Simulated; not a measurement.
Computed results, one entry a study.

### How settings change the result for (5,5) carbon nanotube bundle (80 atoms)

The cell holds 80 atoms: 80 C. Cell: a = 10.081 Å, b = 10.081 Å, c = 9.721 Å, α = 90.0°, β = 90.0°, γ = 120.0°. It derives from C (graphene). graphene sheet (a = 2.46 A) rolled into an (5,5) tube of diameter 6.78 A, 4 periods, hexagonal bundle with 3.3 A between walls; minimised with a classical potential (cell length normal to the plane free). The structure's axis is c.

- method: Kohn-Sham DFT, PBE+D3(BJ), PAW (set soft_2), plane waves (and 2 further levels or steps)
- program: unnamed code
- settings of one run: cutoff 420 eV, 2×2×2 k-mesh, Fermi-Dirac occupations, smearing width 0.05 eV
- cost: 6 runs, 8.4 min in all on 4 threads of Arm Neoverse V2, shared host (the runs of this entry)
- notes: In doubt: Bader basins on short bonds can need a finer grid (in some of the runs), which bears on Bader charges. The program’s warnings: xc potential rough in thin density. No gap is quoted: a carbon tube of such indices can be metallic, and the k-points needn’t hold the crossing of its bands.
- free energy per atom: -250.8784 eV/atom
- density: 1.865 g/cm³
- pressure: 11.03 GPa
- r.m.s. force component: 0.2098 eV/Å
- wall time of the 6 DFT runs: 8.4 min

Tightening the reference moves its forces by 0.078 % with a cutoff of 500 eV, within the tolerance. No finished run tests a denser k-mesh on its own, so convergence there is open. Of the other numerical variants, cutoff 250 eV (72 %) and Γ point alone (131 %) lie over 1 %. Among the changes of functional, dispersion, potentials or spin set against this reference, dispersion D3(BJ)+ATM moves the forces most, by 2.0 meV/Å r.m.s. (0.96 %).

[Hosts, paths, dates, database ids (printed as entryN), source tags and the programs' standing remarks are cut or masked in the printed files.]
